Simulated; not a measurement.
# Zn chain started as a strip of triangles: one chain at several levels of theory, part 2 of 4

How many channels does the Zn chain started as a strip of triangles carry, and how sure is the answer?

DFT PBE, plane waves, PAW; relaxation of a chain's period (the session's first sound run).

So far. Step 2 (The relaxed wire, level PBE, cutoff 420 eV): The cell's length comes to 2.487 Å with no moment.

## 3. The wire at its relaxed period, level PBE, cutoff 420 eV

This step: DFT PBE, plane waves, PAW; channels and complex bands of a perfect chain.

At the relaxed period the Bloch states of the perfect chain are found at each energy: those that move forward count the open channels, and those that decay describe how a disturbance dies away inside the wire itself. An energy step of 0.035 eV is under the 0.039 eV that the program asks for its thermal average at 300 K.

input.yaml reads:

```yaml
crystal:
  lattice:
    - [9.0, 0.0, 0.0]
    - [0.0, 7.5, 0.0]
    - [0.0, 0.0, 2.4869451115]
  atoms:
    - { symbol: Zn, position: [0.364341157, 0.5, 0.0] }
    - { symbol: Zn, position: [0.635658843, 0.5, 0.5] }
kpoints:
  mp_grid: { grid: [1, 1, 33] }
  band_path: { path: ["Γ", Z], npoints: 60 }
scf:
  occupations: { method: fermi_dirac, width: 0.05 }
hamiltonian:
  xc: pbe
output:
  transmission:
    e_range: [-2, 2]
    de: 0.035
    kmesh: [1, 1]
    reduced_basis: true
    leads: [[0, 0]]
  dos: { projected: true, e_range: [-6, 4] }
  write_potential: true
  write_density: true
  volumetric_format: npy
  elf: true
```

Run with:

```sh
> dft run input.yaml --threads 4 --pin off --max-ram 8192MiB --backend cpu --events-out ev --progress --plain --runs-dir out
```

Numbers of over 12 decimals in the logs are rounded to 6 here.

What it wrote:

```text
[...]
Crystal: 2 atoms, lattice volume = 167.869 Å³
Basis set: ecut = 420 eV, 3283 PW (Γ)
Bands: 16, of which v1, the nominal top of the filled ones, is band 12 counted from 1 (11 counted from 0)
Symmetry: 8 space group operations
[...]
k-points: 17 of 33
[...]
SCF iter   1: F=—  HF=-6636.507835 eV  |F-HF|=—  |Δ(HF+E_count)|=         —  Δρ=2.28e-3  dr2=3.50e-2  ethr=1.77e-3  ⟨swp⟩=6.5  Hψ=1483  notcnv=0
[...]
SCF iter   8: F=-6636.503446 eV  HF=-6636.503446 eV  |F-HF|=2.09e-8  |Δ(HF+E_count)|=   7.34e-7  Δρ=2.18e-6  dr2=2.25e-8  ethr=4.17e-10  ⟨swp⟩=1.7  Hψ=797  notcnv=0
SCF 1 converged in 8 iterations: F = -6636.503446 eV  dr2 = 2.25e-8
[...]
NSCF: frozen V_eff on 61 k-points
transmission: 4 of 24 steps passed
transmission: 8 of 24 steps passed
[...]
transmission: 24 of 24 steps passed
WARN: The output density's exchange-correlation potential varies sharply where the density is thin. Do not read a vacuum level from v_tot or v_xc, or from such a field of the output density. On a cell that repeats whose density bears no net charge and no dipole along the vacuum's axis use v_es (v_loc + v_h of the components); under efield.dipole_correction with no amplitude use v_es + v_field, which holds any externa [...]
SCF converged after 8 iterations
Free energy (F): -6636.503446 eV
[...]
Internal energy: -6636.478096 eV  (E = F + TS)
E sigma→0 (E₀):  -6636.490771 eV
Entropy (-TS):   -0.025350 eV (-12.675 meV/atom)
Fermi energy:    -0.906294 eV
[...]
--- Band table (eV; the first three rows and the last of 17) ---
  k-point 0: bands = [... 8 lower, -7.7078, -7.6139, -7.1554, -4.3832, -1.0413, -0.9066, 1.2906, 2.1067]
  k-point 1: bands = [... 8 lower, -7.7152, -7.6260, -7.1369, -4.3643, -1.0145, -0.8786, 1.3161, 2.1286]
  k-point 2: bands = [... 8 lower, -7.7370, -7.6586, -7.0837, -4.3074, -0.9344, -0.7950, 1.3922, 2.1942]
  k-point 16: bands = [... 8 lower, -7.5650, -7.5542, -1.6102, -0.9099, 1.4781, 2.1404, 4.8173, 5.3499]
--- Transmission ---
  basis      : 595 plane waves across, 4 finite elements along
  points     : 1, standing for a mesh of 1 x 1
  filling    : by the input's occupations and mesh, since the crystals that have channels conduct as metals do. If one of these is a semiconductor, that mesh has misplaced its level
  energies   : 115 from -2.000000 to 1.990000 eV about the Fermi level, 0.035000 eV apart; the leads are filled to 0.000000 eV, and channels, transmission and decay are at -0.005000 eV
  crystal 0  : Zn2, at the sites [0, 0], period 2.4869 Å: whole cells are its period
    offset         : up to 0.0000 Å between an atom of the period and one for which it stands
    filled         : 7.6 meV under the level at which it is neutral
    channels       : 3.000000e0 a spin
    conductance    : 4.0160e14 S/m² at 300 K; may be off by some 0.0 % by where its bands' edges are placed, 2.1 % from the distance to neutral
```

Wall time 29 s (4 threads of Arm Neoverse V1, shared host); peak memory 0.74 GiB.

The column dr2 measures how far the density is from self-consistency, as an energy; F and HF (Harris–Foulkes) agree once it is small.

Numbers from this step:

| Property | Result |
| --- | --- |
| energy at zero smearing | -6636.4908 eV |
| channels at the energy nearest the Fermi level, one spin | 3 |
| conductance of the lead as this run defines it | 3.499 G₀ |
| band gap | 0 eV |

Table of open channels of the lead, one spin by energy, zero at the Fermi level:

```
energy (eV)  open channels of the lead, one spin
     -2.000                                    2
     -1.895                                    2
     -1.790                                    2
     -1.685                                    2
     -1.615                                    2
     -1.510                                    2
     -1.405                                    2
     -1.300                                    2
     -1.195                                    2
     -1.090                                    2
     -0.985                                    2
     -0.915                                    2
     -0.810                                    2
     -0.705                                    2
     -0.600                                    2
     -0.495                                    2
     -0.390                                    2
     -0.285                                    2
     -0.215                                    2
     -0.110                                    3
     -0.005                                    3
      0.100                                    4
      0.205                                    4
      0.310                                    4
      0.415                                    4
      0.485                                    4
      0.590                                    2
      0.695                                    2
      0.800                                    2
      0.905                                    2
      1.010                                    2
      1.115                                    2
      1.185                                    2
      1.290                                    2
      1.395                                    2
      1.500                                    2
      1.605                                    2
      1.710                                    2
      1.815                                    2
      1.885                                    2
```

The slowest values at each energy, most degenerate partners merged, listed up to 1.5 1/Å. Table of Im kz of the slowest decaying states by energy, zero at the Fermi level:

```
energy (eV)  decay 1 (Å⁻¹)  decay 2 (Å⁻¹)  decay 3 (Å⁻¹)  decay 4 (Å⁻¹)
     -2.000          0.606          0.608          0.877           1.16
     -1.790          0.575          0.580          0.863           1.14
     -1.615          0.547          0.554          0.850           1.12
     -1.405          0.510          0.521          0.834           1.09
     -1.195          0.469          0.484          0.815           1.06
     -0.985          0.422          0.442          0.796           1.04
     -0.810          0.378          0.403          0.778           1.01
     -0.600          0.315          0.349          0.755          0.986
     -0.390          0.235          0.283          0.731          0.957
     -0.215          0.132          0.211          0.709          0.932
     -0.005         0.0309          0.682          0.901           1.05
      0.205          0.652          0.869           1.02           1.11
      0.415          0.619          0.836          0.996           1.09
      0.590         0.0181          0.591          0.807          0.975
      0.800         0.0533          0.553          0.771          0.949
      1.010         0.0661          0.512          0.734          0.922
      1.185         0.0701          0.474          0.701          0.898
      1.395         0.0690          0.424          0.659          0.870
      1.605         0.0612          0.365          0.615          0.840
      1.815         0.0439          0.295          0.567          0.809
```

The electronic bands at the labelled points (eV, zero at the Fermi level):

```
  point  band 9  band 10  band 11  band 12  band 13  band 14  band 15  band 16
      Γ   -6.80    -6.71    -6.25    -3.48    -0.14     0.00     2.20     3.01
halfway   -7.03    -7.02    -5.01    -2.14     1.59     1.79     3.85     4.50
      Z   -6.65    -6.65    -0.35    -0.35     2.70     2.70     6.01     6.01
```

Valence density in the ca plane at fractional y = 0.500, with atoms of Zn within 0.2 Å of it. It is the smooth field of the valence electrons, not physical close to the nuclei.

Ten steps, logarithmic in the rise over the least value, from '0' (0 e/Å³) to '9' (37 e/Å³), each cell a mean:
```
0000000000000
0000000000000
0000000000000
0000000000000
0000000000000
0000000000000
0011123321110
1112467764211
1123589985321
1112467764211
0111122221111
0000111111000
1111100001111
5432111111234
9863211112368
9863211112368
4432111111234
1111000000111
0000000000000
0000000000000
0000000000000
0000000000000
0000000000000
0000000000000
```
Columns run along c (2.5 Å), rows up along a (9.0 Å). Atoms in or near the plane, at fractional coordinates: Zn at (0.00, 0.36), Zn at (0.50, 0.64).

Electrostatic potential energy in the ca plane at fractional y = 0.500, with atoms of Zn within 0.2 Å of it. With pseudopotentials it is smooth inside the atoms' cores, unlike the true potential.

Ten even steps from '_' (-45 eV) to '@' (3 eV), each cell a mean:
```
@@@@@@@@@@@@@@@@@@@@@@@@@@
@@@@@@@@@@@@@@@@@@@@@@@@@@
@@@@@@@@@@@@@@@@@@@@@@@@@@
@@@@@@@@@@@@@@@@@@@@@@@@@@
@@@@@@@@@@@@@@@@@@@@@@@@@@
@@@@@@@@@@%%%%%%%%@@@@@@@@
@@@@%%##**++====++**##%%@@
%%%%##==::..____..::==##%%
%%%%**--..________..--**%%
%%%%##==::..____..::==##%%
@@@@%%##**++====++**##%%@@
@@@@@@%%%%%%%%%%%%%%%%@@@@
****##%%%%@@@@@@@@%%%%##**
::::--++##%%@@@@%%##++--::
____..::==##%%%%##==::..__
______::==##%%%%##==::____
::::--++##%%@@@@%%##++--::
**####%%@@@@@@@@@@@@%%####
@@@@@@@@@@@@@@@@@@@@@@@@@@
@@@@@@@@@@@@@@@@@@@@@@@@@@
@@@@@@@@@@@@@@@@@@@@@@@@@@
@@@@@@@@@@@@@@@@@@@@@@@@@@
@@@@@@@@@@@@@@@@@@@@@@@@@@
@@@@@@@@@@@@@@@@@@@@@@@@@@
```
Columns run along c (2.5 Å; values clipped at the 3rd and 97th percentile), rows up along a (9.0 Å). Atoms in or near the plane, at fractional coordinates: Zn at (0.00, 0.36), Zn at (0.50, 0.64).

ELF in the ca plane at fractional y = 0.500, with atoms of Zn within 0.2 Å of it. It is the smooth field of the valence electrons, not physical close to the nuclei.

Ten even steps from '_' (0.00) to '@' (0.53), each cell a mean:
```
__________________________
__________________________
..........................
==========================
####****++++++++++++****##
@@%%##**++========++**##%%
@@%%++====--------====++%%
@@##++--..________..--++##
%%**==::____________::==**
%%**==--..________..--==**
##**++==------------==++**
++++++================++++
----======++****++======--
....::--==++####++==--::..
______..==++####++==..____
______..==++%%%%++==..____
....::--==**@@@@**==--::..
========++##@@@@##++======
++++++**####%%%%####**++++
++++++++++++++++++++++++++
--------::::::::::::------
__________________________
__________________________
__________________________
```
Columns run along c (2.5 Å), rows up along a (9.0 Å). Atoms in or near the plane, at fractional coordinates: Zn at (0.00, 0.36), Zn at (0.50, 0.64).

By hand: the program gives 4.0160 × 10^14 S/m² over the cell's cross-section of 67.50 Å² = 6.750 × 10^-19 m², so one cell conducts 2.711 × 10^-4 S. Divided by G0 = 2e²/h = 7.748 × 10^-5 S this is 3.50 G0, a resistance of 3.69 kΩ.

At the computed energy nearest the Fermi level there are 3 channels a spin, and the thermal average gives 3.50 G₀.

## 4. The relaxed wire

This step: DFT PBEsol, plane waves, PAW; relaxation of a chain's period.

The relaxation is repeated under another functional. PBEsol weakens PBE's gradient terms and usually lands between LDA and PBE.

input.yaml reads:

```yaml
crystal:
  lattice:
    - [9.0, 0.0, 0.0]
    - [0.0, 7.5, 0.0]
    - [0.0, 0.0, 2.38754]
  atoms:
    - { symbol: Zn, position: [0.386675556, 0.5, 0.0], spin: 0.5 }
    - { symbol: Zn, position: [0.613324444, 0.5, 0.5], spin: 0.5 }
magnetization:
  spin_polarized: true
kpoints:
  mp_grid: { grid: [1, 1, 34] }
scf:
  occupations: { method: fermi_dirac, width: 0.05 }
hamiltonian:
  xc: pbesol
relax:
  cell: { fix: [a, b, alpha, beta, gamma] }
  max_steps: 60
```

What it wrote:

```text
[...]
Crystal: 2 atoms, lattice volume = 161.159 Å³
Basis set: ecut = 420 eV, 3097 PW (Γ), exchange–correlation on 128×108×32 points (8 copies of the dense FFT grid, shifted against one another)
Bands: 17, of which v1, the nominal top of the filled ones, is band 12 counted from 1 (11 counted from 0)
Symmetry: 8 space group operations
[...]
0.000000       0.000000       0.032940
  P = ⅓ Tr σ = 0.1072 GPa (1.072 kbar)
--- Relaxed structure (4 steps of the walk, 4 accepted, 1 SCFs on fresh bases) ---
[...]
cell:  # Å, volume = 164.6180 Å³
    - [9.0, 0.0, 0.0]
    - [0.0, 7.5, 0.0]
    - [0.0, 0.0, 2.438785]
  atoms:
    - { symbol: Zn, position: [0.371124, 0.500000, 0.0] }
    - { symbol: Zn, position: [0.628876, 0.500000, 0.5] }
[key lines of the parts left out:]
SCF converged after 12 iterations
Magnetization: 0.0000 μB (12.0000 up, 12.0000 down)
Free energy (F): -6559.789612 eV
Fermi energy:    -1.019529 eV
```

The job ended after 12 s (4 threads; peak memory 0.48 GiB; 44 s of CPU time).

Relaxation path:

```
step  energy less that of the first step (eV)  largest force component (eV/Å)  pressure (GPa)  volume (Å³)
   1                                   0.0000                          1.2106            1.61       161.16
   2                                  -0.0799                          0.7114            0.99       162.63
   3                                  -0.1333                          0.2649            0.37       164.54
   4                                  -0.1470                          0.0021            0.11       164.62
  5*                                  -0.1473                          0.0023            0.11       164.62
```

Relaxation steps marked * repeat the geometry before them on a plane-wave basis chosen anew for their cell, so energy and pressure can jump there.

The run keeps the 8 symmetry operations that it works with, so distortions that break them were not tested.

```
cell as run  before  after  change
      c (Å)   2.388  2.439  +2.1 %
```

The atoms that moved most (Å, along periodic axes as changes of fractional coordinates times the final cell, across vacuum about the mean position):

```
atom      dx     dy     dz  length
 Zn1  -0.140  0.000  0.000   0.140
 Zn2   0.140  0.000  0.000   0.140
```

The relaxed structure:

```cif
data_structure
_symmetry_space_group_name_H-M 'P 1'
_symmetry_Int_Tables_number 1
_cell_length_a 9.0000
_cell_length_b 7.5000
_cell_length_c 2.4388
_cell_angle_alpha 90.000
_cell_angle_beta 90.000
_cell_angle_gamma 90.000
_cell_volume 164.62
loop_
_atom_site_label
_atom_site_type_symbol
_atom_site_fract_x
_atom_site_fract_y
_atom_site_fract_z
_atom_site_occupancy
Zn1 Zn 0.37112 0.50000 0.00000 1
Zn2 Zn 0.62888 0.50000 0.50000 1
```

The cell's length comes to 2.439 Å, -1.9 % against the first run, with no moment.

The cell grew by 2.1 % in its periodic edges. From the first step to the last the energy fell by 0.147 eV, across changes of basis, and the largest move was 0.14 Å (Zn1 and 1 other atom alike).

## 5. Bands of the perfect wire, level PBEsol, cutoff 420 eV

This step: DFT PBEsol, plane waves, PAW; channels and complex bands of a perfect chain.

The channels are counted again under PBEsol, at the period that it gave.

input.yaml reads:

```yaml
crystal:
  lattice:
    - [9.0, 0.0, 0.0]
    - [0.0, 7.5, 0.0]
    - [0.0, 0.0, 2.4387851813]
  atoms:
    - { symbol: Zn, position: [0.371124472, 0.5, 0.0] }
    - { symbol: Zn, position: [0.628875528, 0.5, 0.5] }
kpoints:
  mp_grid: { grid: [1, 1, 33] }
  band_path: { path: ["Γ", Z], npoints: 60 }
scf:
  occupations: { method: fermi_dirac, width: 0.05 }
hamiltonian:
  xc: pbesol
output:
  transmission:
    e_range: [-2, 2]
    de: 0.035
    kmesh: [1, 1]
    reduced_basis: true
    leads: [[0, 0]]
  dos: { projected: true, e_range: [-6, 4] }
```

What it wrote:

```text
[...]
Crystal: 2 atoms, lattice volume = 164.618 Å³
Basis set: ecut = 420 eV, 3191 PW (Γ)
Bands: 16, of which v1, the nominal top of the filled ones, is band 12 counted from 1 (11 counted from 0)
Symmetry: 8 space group operations
[...]
k-points: 17 of 33
[...]
k-point 16: bands = [... 8 lower, -7.6623, -7.6466, -1.7704, -1.0572, 1.7432, 2.4071, 4.9049, 5.4840]
--- Transmission ---
  basis      : 595 plane waves across, 4 finite elements along
  points     : 1, standing for a mesh of 1 x 1
[...]
crystal 0  : Zn2, at the sites [0, 0], period 2.4388 Å: whole cells are its period
[...]
filled         : 9.6 meV under the level at which it is neutral
    channels       : 3.000000e0 a spin
[...]
[key lines of the parts left out:]
SCF converged after 8 iterations
Free energy (F): -6559.785398 eV
Fermi energy:    -1.013450 eV
```

Wall time 29 s (4 threads); peak memory 0.74 GiB; 1.7 min of CPU time.

Open channels of the lead, one spin against energy, zero at the Fermi level:

```
energy (eV)  open channels of the lead, one spin
      -2.00                                    2
      -1.90                                    2
      -1.79                                    2
      -1.69                                    2
      -1.58                                    2
      -1.48                                    2
      -1.37                                    2
      -1.23                                    2
      -1.12                                    2
      -1.02                                    2
      -0.92                                    2
      -0.81                                    2
      -0.70                                    2
      -0.60                                    2
      -0.49                                    2
      -0.39                                    2
      -0.28                                    2
      -0.18                                    3
      -0.07                                    3
      -0.01                                    3
       0.07                                    4
       0.17                                    4
       0.28                                    4
       0.38                                    4
       0.48                                    4
       0.59                                    4
       0.69                                    2
       0.80                                    2
       0.91                                    2
       1.01                                    2
       1.11                                    2
       1.22                                    2
       1.36                                    2
       1.47                                    2
       1.57                                    2
       1.68                                    2
       1.78                                    2
       1.89                                    2
       1.99                                    2
```

At the computed energy nearest the Fermi level there are 3 channels a spin, and the thermal average gives 3.17 G₀.

[end of part 2 of 4]

[Logs are printed without paths, hosts, clocks, repeated set-up lines and the standing remarks that a program may print on its own settings, such as how far it seeks lower states.]

[Hosts, paths, dates, database ids (printed as entryN), source tags and the programs' standing remarks are cut or masked in the printed files.]
